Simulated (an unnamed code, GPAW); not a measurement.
# A 10-layer slab of Au(111): simulated STM images, part 2 of 3

What would a tunnelling microscope show on a 10-layer slab of Au(111)?

GPAW 26.7.0 and the unnamed code; unnamed-code plane waves; slab in vacuum with a dipole correction, relaxation (the session's first sound run).

So far, upper work function (eV): step 2 (relaxation) 5.23.

## (3) The slab's potential

With the geometry fixed, the planar mean of the potential gives the vacuum level on each side.

This step: GPAW, PAW setups; slab in vacuum (GPAW 26.7.0).

run.py

```python
import json
import numpy as np
from ase import Atoms
from ase.dft.stm import STM
from gpaw import GPAW, PW

slab = Atoms(
    ['Au', 'Au', 'Au', 'Au', 'Au', 'Au', 'Au', 'Au', 'Au', 'Au'],
    positions=[
        [0.00000, 0.00000, 7.00000],
        [1.44250, 0.83283, 9.35559],
        [2.88500, 1.66565, 11.71118],
        [0.00000, 0.00000, 14.06677],
        [1.44250, 0.83283, 16.42236],
        [2.88500, 1.66565, 18.88546],
        [0.00000, 0.00000, 21.34826],
        [1.44250, 0.83283, 23.80371],
        [2.88500, 1.66565, 26.24771],
        [0.00000, -0.00000, 28.73621]],
    cell=[[2.885, 0.0, 0.0], [1.4425, 2.49848, 0.0], [0.0, 0.0, 35.2003]],
    pbc=[True, True, False])

slab.calc = GPAW(mode=PW(400), xc='PBE', kpts={'size': (13, 13, 1), 'gamma': True},
                 occupations={'name': 'fermi-dirac', 'width': 0.1}, nbands='140%',
                 convergence={'density': 1e-05}, maxiter=200,
                 poissonsolver={'dipolelayer': 'xy'},
                 symmetry={'tolerance': 1e-3}, txt='slab.txt')
result = {}
energy = slab.get_potential_energy()
fermi = slab.calc.get_fermi_level()
v = slab.calc.get_electrostatic_potential().mean((0, 1)) - fermi
n = slab.calc.get_pseudo_density().mean((0, 1))
L = slab.cell[2, 2]
z = np.arange(len(v)) * L / len(v)
low, high = slab.positions[:, 2].min(), slab.positions[:, 2].max()
below, above = np.interp([low - 4.8, high + 4.8], z, v)
slopes = [np.interp(x, z, np.gradient(v, z)) for x in (low - 4.8, high + 4.8)]
eps = np.array([[slab.calc.get_eigenvalues(k, s) for k in range(len(slab.calc.get_ibz_k_points()))]
                for s in range(slab.calc.get_number_of_spins())]) - fermi
top, bottom = eps[eps < 0].max(), eps[eps > 0].min()
dipole = slab.get_dipole_moment()[2]
print(f'energy {energy:.4f} eV, Fermi level {fermi:.4f} eV, dipole {dipole:.5f} e A')
print(f'potential 4.8 A off the faces, from the Fermi level: lower {below:.4f} eV, upper {above:.4f} eV')
print(f'slope of the potential there: lower {slopes[0]:.5f}, upper {slopes[1]:.5f} eV/A')
print(f'nearest levels on the mesh: {top:.4f} and {bottom:.4f} eV')
print('magnetic moment', round(slab.get_magnetic_moment(), 3))
result.update(energy=energy, fermi=fermi, dipole=dipole, below=below, above=above, slopes=slopes, edges=[top, bottom],
              z=z.tolist(), v=v.tolist(), n=n.tolist(), positions=slab.positions.tolist(),
              forces=slab.get_forces(apply_constraint=False).tolist(), moments=slab.get_magnetic_moments().tolist())

# Images need the states of the whole zone, up to time reversal
slab.calc = slab.calc.fixed_density(symmetry={'point_group': False}, txt='states.txt',
                                    convergence={'bands': 'CBM+2.3'})
stm = STM(slab)
result['stm'] = []
for bias in [-1.5, 2.0]:
    height = high + 4.0
    current = stm.get_averaged_current(bias, height)
    x, y, h = stm.scan(bias, current)
    i, f = divmod(height / L * stm.ldos.shape[2], 1)
    I = abs((1 - f) * stm.ldos[:, :, int(i)] + f * stm.ldos[:, :, int(i) + 1])
    print(f'bias {bias} V: mean current at 4.0 A {current:.4e}, corrugation {np.ptp(h):.4f} A')
    result['stm'].append(dict(bias=bias, current=current, h=(h - high).tolist(), I=I.tolist()))
json.dump(result, open('result.json', 'w'))
```

Started as:

```console
OMP_NUM_THREADS=1 OPENBLAS_NUM_THREADS=2 python run.py
```

The program printed:

```text
energy -30.5161 eV, Fermi level 4.9598 eV, dipole -0.00427 e A
potential 4.8 A off the faces, from the Fermi level: lower 5.1280 eV, upper 5.2228 eV
slope of the potential there: lower -0.00039, upper 0.00030 eV/A
nearest levels on the mesh: -0.0191 and 0.0068 eV
magnetic moment 0.0
bias -1.5 V: mean current at 4.0 A 1.3003e-05, corrugation 0.0224 A
bias 2.0 V: mean current at 4.0 A 3.9471e-05, corrugation 0.0263 A
```

This step gave:

```yaml
dipole_along_the_normal: -0.004273 e·Å
levels_nearest_the_fermi_level_on_the_mesh: -0.01906, 0.006789 eV from the Fermi level
upper_work_function: 5.223 eV
lower_work_function: 5.128 eV
corrugation_minus_1p5: 0.02244 Å
corrugation_2: 0.02632 Å
```

The electrostatic potential energy of an electron (without an applied field's), less the Fermi level, planar mean oscillates, so the rows of the table below give means over windows of 2.41 Å about each position, cut where the curve ends. Its maxima inside the range that stand out by 2 % of the span (Å: eV): 8.2: 0.382, 10.6: 0.178, 12.9: 0.203, 15.3: 0.186, 17.7: 0.963, 20.1: 1.04, 22.5: 0.952, 25.0: 0.968, 27.6: 1.31. Its minima: 7.0: -23.3, 9.3: -23.6, 11.7: -23.7, 14.0: -23.7, 16.4: -23.6, 18.9: -23.5, 21.4: -23.5, 23.8: -23.5, 26.3: -23.3, 28.7: -23.2.

The electrostatic potential energy of an electron (without an applied field's), less the Fermi level, planar mean by z; means over each step:

| z (Å) | electrostatic potential energy of an electron (without an applied field's), less the Fermi level, planar mean (eV) |
| --- | --- |
| 1.21 | 5.13 |
| 3.62 | 5.11 |
| 6.03 | -4.81 |
| 8.44 | -10.1 |
| 10.85 | -10.3 |
| 13.26 | -10.2 |
| 15.67 | -10.1 |
| 18.08 | -9.24 |
| 20.48 | -9.19 |
| 22.90 | -9.20 |
| 25.30 | -9.25 |
| 27.72 | -8.59 |
| 30.12 | -0.0212 |
| 32.54 | 5.22 |
| 34.95 | 5.22 |

The pseudo valence density, planar mean oscillates, so the rows of the table below give means over windows of 2.51 Å about each position, cut where the curve ends. Its maxima inside the range that stand out by 2 % of the span (Å: e/Å³): 6.9: 1.24, 9.4: 1.26, 11.7: 1.28, 14.0: 1.28, 16.3: 1.25, 18.9: 1.28, 21.4: 1.28, 23.9: 1.25, 26.2: 1.27, 28.7: 1.27. Its minima: 8.2: 0.245, 10.5: 0.250, 13.0: 0.257, 15.3: 0.250, 17.6: 0.213, 20.1: 0.210, 22.6: 0.215, 24.9: 0.224, 27.4: 0.201.

Pseudo valence density, planar mean against z; means over each step:

z (Å), pseudo valence density, planar mean (e/Å³) and a bar:
```
     1.25       0.00 
     3.76       0.00 
     6.27       0.51 ########################
     8.79       0.64 ##############################
    11.29       0.63 ##############################
    13.80       0.63 #############################
    16.31       0.62 #############################
    18.82       0.61 #############################
    21.33       0.61 #############################
    23.84       0.61 #############################
    26.35       0.61 #############################
    28.86       0.59 ############################
    31.37       0.01 
    33.88       0.00
```

Tip height over the top atom over a1 and a2. Sample bias -1.5 V, constant current at the mean current 4.0 Å over the top atom.

Ten even steps from '0' (3.991 Å) to '9' (4.013 Å):
```
99865431134568
77766443334466
66665443333445
55555443323344
34444333322333
12222211333331
11100111133331
11100011134443
32100001234444
54200000245565
65420000245666
76542111245678
97654211245679
99765311135679
```
Columns: a1 from 0 to 0.929; rows upwards: a2 from 0 to 0.929.

Local density of states summed over the bias window over a1 and a2. Sample bias -1.5 V, constant height 4.0 Å over the top atom.

Ten even steps from '_' (1.27 × 1e-5 arbitrary) to '@' (1.34 × 1e-5 arbitrary):
```
@@@@##****==--::::--==****##
######****==----------==****
**********====--------====**
++++++++++==------::------==
--========--------::::------
..::::::::::..::----------::
................::--------::
......______......----==----
--::..________..::--========
++==::..______..::==++******
**++==::..____..::==++******
##**++==::......::==++**####
@@##**++==::....::==++**##@@
@@@@##**++--......--++**##@@
```
Columns: a1 from 0 to 0.929; rows upwards: a2 from 0 to 0.929.

Tip height over the top atom over a1 and a2. Sample bias 2 V, constant current at the mean current 4.0 Å over the top atom.

Ten even steps from '_' (3.991 Å) to '@' (4.018 Å):
```
@@@@%%##++--..____..--++##%%
%%%%%%##++--::..__..::--++##
**####**++--::........::--++
==++++++==--::..........::--
::--------::................
..............____......____
__________________........__
..______________....::::::..
::..____________..::--------
==--..__________..--==++++++
**++--..________..--++**####
%%##++--..______..--++##%%%%
@@%%##++--..____..--++##%%@@
@@@@%%**==::..__..::==**%%@@
```
Columns: a1 from 0 to 0.929; rows upwards: a2 from 0 to 0.929.

Local density of states summed over the bias window over a1 and a2. Sample bias 2 V, constant height 4.0 Å over the top atom.

Ten even steps from '_' (3.88 × 1e-5 arbitrary) to '@' (4.09 × 1e-5 arbitrary):
```
@@@@%%##++--..____..--++##%%
%%%%%%##++--::..__..::--++##
**####**++--::........::--++
==++++++==--::..........::--
::--------::................
__..........______......____
__________________........__
__________________..::::::..
::..____________..::--------
==--..__________..--==++++++
**++--..________..--++**####
%%##++--..______..--++##%%%%
@@%%##++--..____..--++##%%@@
@@@@%%**==::______::==**%%@@
```
Columns: a1 from 0 to 0.929; rows upwards: a2 from 0 to 0.929.

Force by atom:

| atom | x (eV/Å) | y (eV/Å) | z (eV/Å) | size |
| --- | --- | --- | --- | --- |
| Au1 | 0.000 | 0.000 | -0.575 | 0.575 |
| Au2 | 0.000 | 0.000 | 0.071 | 0.071 |
| Au3 | 0.000 | 0.000 | -0.033 | 0.033 |
| Au4 | 0.000 | 0.000 | -0.008 | 0.008 |
| Au5 | 0.000 | 0.000 | 0.459 | 0.459 |
| Au6 | 0.000 | 0.000 | 0.001 | 0.001 |
| Au7 | 0.000 | 0.000 | -0.004 | 0.004 |
| Au8 | 0.000 | 0.000 | -0.006 | 0.006 |
| Au9 | 0.000 | 0.000 | 0.025 | 0.025 |
| Au10 | 0.000 | 0.000 | 0.070 | 0.070 |

The potential is flat to 3.9e-4 eV/Å where it is read, so the vacuum is wide enough. The geometry is the other program's minimum; here the largest force on a free atom is 0.070 eV/Å.

[end of part 2 of 3]

[Logs are printed without paths, hosts, clocks, repeated set-up lines and the standing remarks that a program may print on its own settings, such as how far it seeks lower states.]

[Hosts, paths, dates, database ids (printed as entryN), source tags and the programs' standing remarks are cut or masked in the printed files.]
